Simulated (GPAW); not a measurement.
# 2H-CrSe2 monolayer in an electric field

Wanted: the out-of-plane polarisability of 2H-CrSe2 monolayer.

Main program and level: GPAW 26.7.0; GPAW, PAW setups; layer in a repeated cell with vacuum, relaxation of atoms and in-plane cell, in the first sound run; inputs show where later runs differ.

### 1. The starting structure

The cell holds 3 atoms: 2 Se and 1 Cr. Cell: a = 3.210 Å, b = 3.210 Å, c = 17.269 Å, α = 90.0°, β = 90.0°, γ = 120.0°. Vacuum lies along c.

### 2. Relaxing the atoms

The atoms are relaxed first, since the surface dipole, and with it the work function, follows the positions of the outer layers.

Contents of run.py:

```python
import json
import numpy as np
from ase import Atoms
from ase.filters import FrechetCellFilter
from ase.optimize import BFGS
from gpaw import GPAW, PW

slab = Atoms(
    ['Se', 'Cr', 'Se'],
    positions=[
        [-0.00000, 1.85329, 7.00000],
        [0.00000, 0.00000, 8.63436],
        [-0.00000, 1.85329, 10.26873]],
    cell=[[3.21, 0.0, 0.0], [-1.605, 2.77994, 0.0], [0.0, 0.0, 17.2687]],
    pbc=[True, True, True])

slab.calc = GPAW(mode=PW(600), xc='PBE', kpts={'size': (12, 12, 1), 'gamma': True},
                 occupations={'name': 'fermi-dirac', 'width': 0.05}, nbands='160%',
                 convergence={'density': 1e-05}, maxiter=200,
                 symmetry={'tolerance': 1e-3}, txt='slab.txt')
result = {}
# The in-plane cell is free; stress needs a cell that repeats along all three vectors
path = []
opt = BFGS(FrechetCellFilter(slab, mask=[1, 1, 0, 0, 0, 1]), maxstep=0.2)
opt.attach(lambda: path.append((slab.get_potential_energy(), slab.positions.tolist(), slab.get_forces().tolist())))
result['relaxed'] = bool(opt.run(fmax=0.02, steps=45))
result['path'] = path
result['cell'] = slab.cell.tolist()
print('in-plane lattice', slab.cell.cellpar().round(4)[[0, 1, 5]])
energy = slab.get_potential_energy()
fermi = slab.calc.get_fermi_level()
v = slab.calc.get_electrostatic_potential().mean((0, 1)) - fermi
n = slab.calc.get_pseudo_density().mean((0, 1))
L = slab.cell[2, 2]
z = np.arange(len(v)) * L / len(v)
low, high = slab.positions[:, 2].min(), slab.positions[:, 2].max()
below, above = np.interp([low - 4.8, high + 4.8], z, v)
slopes = [np.interp(x, z, np.gradient(v, z)) for x in (low - 4.8, high + 4.8)]
eps = np.array([[slab.calc.get_eigenvalues(k, s) for k in range(len(slab.calc.get_ibz_k_points()))]
                for s in range(slab.calc.get_number_of_spins())]) - fermi
top, bottom = eps[eps < 0].max(), eps[eps > 0].min()
dipole = slab.get_dipole_moment()[2]
print(f'energy {energy:.4f} eV, Fermi level {fermi:.4f} eV, dipole {dipole:.5f} e A')
print(f'potential 4.8 A off the faces, from the Fermi level: lower {below:.4f} eV, upper {above:.4f} eV')
print(f'slope of the potential there: lower {slopes[0]:.5f}, upper {slopes[1]:.5f} eV/A')
print(f'nearest levels on the mesh: {top:.4f} and {bottom:.4f} eV')
print('magnetic moment', round(slab.get_magnetic_moment(), 3))
result.update(energy=energy, fermi=fermi, dipole=dipole, below=below, above=above, slopes=slopes, edges=[top, bottom],
              z=z.tolist(), v=v.tolist(), n=n.tolist(), positions=slab.positions.tolist(),
              forces=slab.get_forces(apply_constraint=False).tolist(), moments=slab.get_magnetic_moments().tolist())
json.dump(result, open('result.json', 'w'))
```

Launch:

```
$ OMP_NUM_THREADS=1 OPENBLAS_NUM_THREADS=1 python run.py
```

Output:

```text
Step          Energy          fmax
BFGS:    0      -17.767206        0.841483
BFGS:    1      -17.786959        0.672825
BFGS:    2      -17.817400        0.139544
BFGS:    3      -17.818123        0.097375
BFGS:    4      -17.818698        0.067905
BFGS:    5      -17.819821        0.047067
BFGS:    6      -17.820074        0.018846
in-plane lattice [  3.2102   3.2102 120.    ]
energy -17.8201 eV, Fermi level -0.3168 eV, dipole 0.00050 e A
potential 4.8 A off the faces, from the Fermi level: lower 4.9027 eV, upper 4.9013 eV
slope of the potential there: lower 0.00012, upper 0.00051 eV/A
nearest levels on the mesh: -0.3716 and 0.3703 eV
magnetic moment 0.0
```

It took 3.3 min on 1 thread of Arm Neoverse V1, shared host; peak memory 0.32 GiB.

This run has no spin polarisation, although Cr can carry a moment.

Numbers from this step:

| Property | Result |
| --- | --- |
| dipole along the normal | 4.97e-4 e·Å |
| levels nearest the Fermi level on the mesh | -0.3716, 0.3703 eV from the Fermi level |

Table of electrostatic potential energy of an electron (without an applied field's), less the Fermi level, planar mean by z:

| z (Å) | electrostatic potential energy of an electron (without an applied field's), less the Fermi level, planar mean (eV) |
| --- | --- |
| 0.0 | 4.90 |
| 0.5 | 4.90 |
| 1.0 | 4.90 |
| 1.5 | 4.90 |
| 2.0 | 4.90 |
| 2.5 | 4.90 |
| 3.0 | 4.90 |
| 3.5 | 4.90 |
| 4.0 | 4.90 |
| 4.5 | 4.87 |
| 5.0 | 4.78 |
| 5.5 | 4.35 |
| 6.0 | 2.44 |
| 6.5 | -5.42 |
| 7.0 | -21.6 |
| 7.5 | -10.5 |
| 8.0 | -5.37 |
| 8.5 | -13.3 |
| 9.0 | -9.35 |
| 9.5 | -5.36 |
| 10.0 | -18.2 |
| 10.5 | -14.8 |
| 11.0 | -0.510 |
| 11.5 | 3.66 |
| 12.0 | 4.62 |
| 12.5 | 4.84 |
| 13.0 | 4.89 |
| 13.5 | 4.90 |
| 14.0 | 4.90 |
| 14.5 | 4.90 |
| 15.0 | 4.90 |
| 15.5 | 4.90 |
| 16.0 | 4.90 |
| 16.5 | 4.90 |
| 17.0 | 4.90 |

Table of pseudo valence density, planar mean by z:

| z (Å) | pseudo valence density, planar mean (e/Å³) |
| --- | --- |
| 0.00 | -1.2e-6 |
| 0.53 | 1.3e-6 |
| 0.88 | 1.3e-6 |
| 1.41 | -9.7e-7 |
| 1.76 | -5.9e-7 |
| 2.29 | 3.7e-6 |
| 2.82 | 1.0e-5 |
| 3.17 | 2.9e-5 |
| 3.70 | 1.4e-4 |
| 4.23 | 6.2e-4 |
| 4.58 | 0.00174 |
| 5.11 | 0.00840 |
| 5.46 | 0.0243 |
| 5.99 | 0.114 |
| 6.52 | 0.366 |
| 6.87 | 0.310 |
| 7.40 | 0.460 |
| 7.93 | 0.400 |
| 8.28 | 0.428 |
| 8.81 | 0.502 |
| 9.16 | 0.393 |
| 9.69 | 0.473 |
| 10.22 | 0.219 |
| 10.57 | 0.402 |
| 11.10 | 0.181 |
| 11.63 | 0.0413 |
| 11.98 | 0.0143 |
| 12.51 | 0.00293 |
| 12.86 | 0.00104 |
| 13.39 | 2.2e-4 |
| 13.92 | 5.1e-5 |
| 14.27 | 1.9e-5 |
| 14.80 | 3.0e-6 |
| 15.33 | 2.2e-6 |
| 15.68 | 1.6e-6 |
| 16.21 | -1.1e-6 |
| 16.56 | -1.2e-6 |
| 17.09 | 1.2e-6 |

The relaxation lowered the energy of the cell by 0.0529 eV (energies extrapolated to zero smearing; the optimiser's log prints free energies). The largest force left on a free atom is 0.019 eV/Å.

### 3. Plane waves, PBE

The work function is the vacuum plateau of the electrostatic potential less the Fermi level; a dipole layer lets the two faces have plateaus of their own.

This step: GPAW, PAW setups; slab in vacuum (GPAW 26.7.0).

The cell differs from the one that the last finished run ended in (c 17.269 → 17.149 Å).

Edit run.py of step 2 so:

```diff
@@ -3,4 +3,2 @@
 from ase import Atoms
-from ase.filters import FrechetCellFilter
-from ase.optimize import BFGS
 from gpaw import GPAW, PW
@@ -10,21 +8,14 @@
     positions=[
-        [-0.00000, 1.85329, 7.00000],
-        [0.00000, 0.00000, 8.63436],
-        [-0.00000, 1.85329, 10.26873]],
-    cell=[[3.21, 0.0, 0.0], [-1.605, 2.77994, 0.0], [0.0, 0.0, 17.2687]],
-    pbc=[True, True, True])
+        [-0.00000, 1.85339, 7.00000],
+        [-0.00000, -0.00000, 8.57473],
+        [-0.00000, 1.85339, 10.14948]],
+    cell=[[3.21017, -0.0, 0.0], [-1.60508, 2.78008, 0.0], [0.0, 0.0, 17.1495]],
+    pbc=[True, True, False])
 
-slab.calc = GPAW(mode=PW(600), xc='PBE', kpts={'size': (12, 12, 1), 'gamma': True},
+slab.calc = GPAW(mode=PW(400), xc='PBE', kpts={'size': (12, 12, 1), 'gamma': True},
                  occupations={'name': 'fermi-dirac', 'width': 0.05}, nbands='160%',
                  convergence={'density': 1e-05}, maxiter=200,
+                 poissonsolver={'dipolelayer': 'xy'},
                  symmetry={'tolerance': 1e-3}, txt='slab.txt')
 result = {}
-# The in-plane cell is free; stress needs a cell that repeats along all three vectors
-path = []
-opt = BFGS(FrechetCellFilter(slab, mask=[1, 1, 0, 0, 0, 1]), maxstep=0.2)
-opt.attach(lambda: path.append((slab.get_potential_energy(), slab.positions.tolist(), slab.get_forces().tolist())))
-result['relaxed'] = bool(opt.run(fmax=0.02, steps=45))
-result['path'] = path
-result['cell'] = slab.cell.tolist()
-print('in-plane lattice', slab.cell.cellpar().round(4)[[0, 1, 5]])
 energy = slab.get_potential_energy()
```

Output:

```text
energy -17.7679 eV, Fermi level -0.2849 eV, dipole 0.00002 e A
potential 4.8 A off the faces, from the Fermi level: lower 4.9001 eV, upper 4.9051 eV
slope of the potential there: lower -0.00023, upper 0.00023 eV/A
nearest levels on the mesh: -0.3715 and 0.3703 eV
magnetic moment 0.0
```

Run time: 19 s. Hardware: 1 thread; peak memory 0.17 GiB.

This step gave:

- dipole along the normal: 2.28e-5 e·Å
- levels nearest the Fermi level on the mesh: -0.3715, 0.3703 eV from the Fermi level
- upper work function: 4.905 eV
- lower work function: 4.900 eV
- upper ionisation energy: 5.277 eV

Table of electrostatic potential energy of an electron (without an applied field's), less the Fermi level, planar mean by z:

| z (Å) | electrostatic potential energy of an electron (without an applied field's), less the Fermi level, planar mean (eV) |
| --- | --- |
| 0.0 | 4.90 |
| 0.5 | 4.90 |
| 1.0 | 4.90 |
| 1.5 | 4.90 |
| 2.0 | 4.90 |
| 2.5 | 4.90 |
| 3.0 | 4.90 |
| 3.5 | 4.90 |
| 4.0 | 4.89 |
| 4.5 | 4.86 |
| 5.0 | 4.75 |
| 5.5 | 4.23 |
| 6.0 | 1.97 |
| 6.5 | -7.22 |
| 7.0 | -22.0 |
| 7.5 | -8.83 |
| 8.0 | -5.99 |
| 8.5 | -13.8 |
| 9.0 | -8.21 |
| 9.5 | -6.07 |
| 10.0 | -19.9 |
| 10.5 | -12.4 |
| 11.0 | 0.320 |
| 11.5 | 3.86 |
| 12.0 | 4.67 |
| 12.5 | 4.85 |
| 13.0 | 4.89 |
| 13.5 | 4.90 |
| 14.0 | 4.90 |
| 14.5 | 4.90 |
| 15.0 | 4.91 |
| 15.5 | 4.91 |
| 16.0 | 4.91 |
| 16.5 | 4.91 |
| 17.0 | 4.90 |

The pseudo valence density, planar mean by z:

z (Å), pseudo valence density, planar mean (e/Å³) and a bar from the least value:
```
     0.00      0.000 
     0.64      0.000 
     1.07      0.000 
     1.71      0.000 
     2.36      0.000 
     3.00      0.000 
     3.43      0.000 
     4.07      0.000 
     4.72      0.003 
     5.36      0.021 #
     5.79      0.076 #####
     6.43      0.352 ######################
     7.07      0.249 ###############
     7.50      0.476 #############################
     8.15      0.407 #########################
     8.79      0.486 ##############################
     9.43      0.428 ##########################
     9.86      0.433 ###########################
    10.50      0.401 #########################
    11.15      0.138 #########
    11.58      0.041 ###
    12.22      0.006 
    12.86      0.001 
    13.51      0.000 
    13.93      0.000 
    14.58      0.000 
    15.22      0.000 
    15.86      0.000 
    16.29      0.000 
    16.94      0.000
```

The layer is gapped, so the Fermi level lies somewhere inside the gap, set by smearing and numerics, and these work functions are no property of the material; the band edges below the vacuum level are. The potential is flat to 2.3e-4 eV/Å where it is read, so the vacuum is wide enough.

### 4. In a field

A uniform field along the normal polarises the slab; the atoms stay fixed, so this is the electronic response alone.

Edit run.py of step 3 so:

```diff
@@ -4,2 +4,3 @@
 from gpaw import GPAW, PW
+from gpaw.external import ConstantElectricField
 
@@ -18,2 +19,3 @@
                  poissonsolver={'dipolelayer': 'xy'},
+                 external=ConstantElectricField(-0.2, [0, 0, 1]),
                  symmetry={'tolerance': 1e-3}, txt='slab.txt')
```

Output:

```text
energy -17.7733 eV, Fermi level -0.2866 eV, dipole -0.05413 e A
potential 4.8 A off the faces, from the Fermi level: lower 4.3566 eV, upper 5.4542 eV
slope of the potential there: lower -0.00017, upper 0.00030 eV/A
nearest levels on the mesh: -0.3715 and 0.3703 eV
magnetic moment 0.0
```

Elapsed: 71 s, on 1 thread; peak memory 0.26 GiB.

This step gave:

| Item | Value |
| --- | --- |
| dipole along the normal | -0.05413 e·Å |
| potential below the slab, the applied field's own ramp left out | 4.357 eV from the Fermi level |
| potential above the slab, the applied field's own ramp left out | 5.454 eV from the Fermi level |

Table of electrostatic potential energy of an electron (without an applied field's), less the Fermi level, planar mean by z:

z (Å), electrostatic potential energy of an electron (without an applied field's), less the Fermi level, planar mean (eV) and a bar from the least value:
```
        0        4.9 #############################
        1        4.4 #############################
        2        4.4 #############################
        3        4.4 #############################
        4        4.3 #############################
        5        4.2 #############################
        6        1.5 ##########################
        7      -22.3 
        8       -6.1 #################
        9       -8.1 ###############
       10      -19.7 ###
       11        0.8 #########################
       12        5.2 ##############################
       13        5.4 ##############################
       14        5.5 ##############################
       15        5.5 ##############################
       16        5.5 ##############################
       17        5.1 ##############################
```

The dipole is now -0.0541 e Å, against 2.3e-5 in the run without a field.

### 5. In a field

Edit run.py of step 4 so:

```diff
@@ -19,3 +19,3 @@
                  poissonsolver={'dipolelayer': 'xy'},
-                 external=ConstantElectricField(-0.2, [0, 0, 1]),
+                 external=ConstantElectricField(-0.1, [0, 0, 1]),
                  symmetry={'tolerance': 1e-3}, txt='slab.txt')
```

Output:

```text
energy -17.7692 eV, Fermi level -0.2853 eV, dipole -0.02706 e A
potential 4.8 A off the faces, from the Fermi level: lower 4.6289 eV, upper 5.1776 eV
slope of the potential there: lower -0.00019, upper 0.00025 eV/A
nearest levels on the mesh: -0.3715 and 0.3703 eV
magnetic moment 0.0
```

It took 71 s on 1 thread; peak memory 0.26 GiB.

This step gave:

* dipole along the normal: -0.02706 e·Å
* potential below the slab, the applied field's own ramp left out: 4.629 eV from the Fermi level
* potential above the slab, the applied field's own ramp left out: 5.178 eV from the Fermi level

The electrostatic potential energy of an electron (without an applied field's), less the Fermi level, planar mean by z:

| z (Å) | electrostatic potential energy of an electron (without an applied field's), less the Fermi level, planar mean (eV) |
| --- | --- |
| 0 | 4.90 |
| 1 | 4.63 |
| 2 | 4.63 |
| 3 | 4.63 |
| 4 | 4.62 |
| 5 | 4.48 |
| 6 | 1.74 |
| 7 | -22.1 |
| 8 | -6.05 |
| 9 | -8.17 |
| 10 | -19.8 |
| 11 | 0.542 |
| 12 | 4.93 |
| 13 | 5.16 |
| 14 | 5.18 |
| 15 | 5.18 |
| 16 | 5.18 |
| 17 | 5.02 |

The dipole is now -0.0271 e Å, against 2.3e-5 in the run without a field.

### 6. In a field

Edit run.py of step 5 so:

```diff
@@ -19,3 +19,3 @@
                  poissonsolver={'dipolelayer': 'xy'},
-                 external=ConstantElectricField(-0.1, [0, 0, 1]),
+                 external=ConstantElectricField(-0.05, [0, 0, 1]),
                  symmetry={'tolerance': 1e-3}, txt='slab.txt')
```

Output:

```text
energy -17.7682 eV, Fermi level -0.2850 eV, dipole -0.01353 e A
potential 4.8 A off the faces, from the Fermi level: lower 4.7656 eV, upper 5.0399 eV
slope of the potential there: lower -0.00020, upper 0.00024 eV/A
nearest levels on the mesh: -0.3715 and 0.3703 eV
magnetic moment 0.0
```

The job ended after 71 s (1 thread; peak memory 0.25 GiB).

### 7. In a field

Edit run.py of step 6 so:

```diff
@@ -19,3 +19,3 @@
                  poissonsolver={'dipolelayer': 'xy'},
-                 external=ConstantElectricField(-0.05, [0, 0, 1]),
+                 external=ConstantElectricField(0.05, [0, 0, 1]),
                  symmetry={'tolerance': 1e-3}, txt='slab.txt')
```

Output:

```text
energy -17.7682 eV, Fermi level -0.2850 eV, dipole 0.01353 e A
potential 4.8 A off the faces, from the Fermi level: lower 5.0399 eV, upper 4.7655 eV
slope of the potential there: lower -0.00024, upper 0.00020 eV/A
nearest levels on the mesh: -0.3715 and 0.3703 eV
magnetic moment 0.0
```

Wall time 71 s (1 thread); peak memory 0.26 GiB.

Table of electrostatic potential energy of an electron (without an applied field's), less the Fermi level, planar mean by z:

| z (Å) | electrostatic potential energy of an electron (without an applied field's), less the Fermi level, planar mean (eV) |
| --- | --- |
| 0 | 4.90 |
| 1 | 5.04 |
| 2 | 5.04 |
| 3 | 5.04 |
| 4 | 5.03 |
| 5 | 4.88 |
| 6 | 2.09 |
| 7 | -21.9 |
| 8 | -5.97 |
| 9 | -8.23 |
| 10 | -20.0 |
| 11 | 0.205 |
| 12 | 4.54 |
| 13 | 4.75 |
| 14 | 4.76 |
| 15 | 4.77 |
| 16 | 4.77 |
| 17 | 4.84 |

### 8. In a field

Edit run.py of step 7 so:

```diff
@@ -19,3 +19,3 @@
                  poissonsolver={'dipolelayer': 'xy'},
-                 external=ConstantElectricField(0.05, [0, 0, 1]),
+                 external=ConstantElectricField(0.1, [0, 0, 1]),
                  symmetry={'tolerance': 1e-3}, txt='slab.txt')
```

Output:

```text
energy -17.7692 eV, Fermi level -0.2853 eV, dipole 0.02706 e A
potential 4.8 A off the faces, from the Fermi level: lower 5.1776 eV, upper 4.6289 eV
slope of the potential there: lower -0.00026, upper 0.00019 eV/A
nearest levels on the mesh: -0.3715 and 0.3703 eV
magnetic moment 0.0
```

It took 71 s on 1 thread; peak memory 0.26 GiB.

[end of part 1 of 2]

[Logs are printed without paths, hosts, clocks, repeated set-up lines and the standing remarks that a program may print on its own settings, such as how far it seeks lower states.]

[Hosts, paths, dates, database ids (printed as entryN), source tags and the programs' standing remarks are cut or masked in the printed files.]
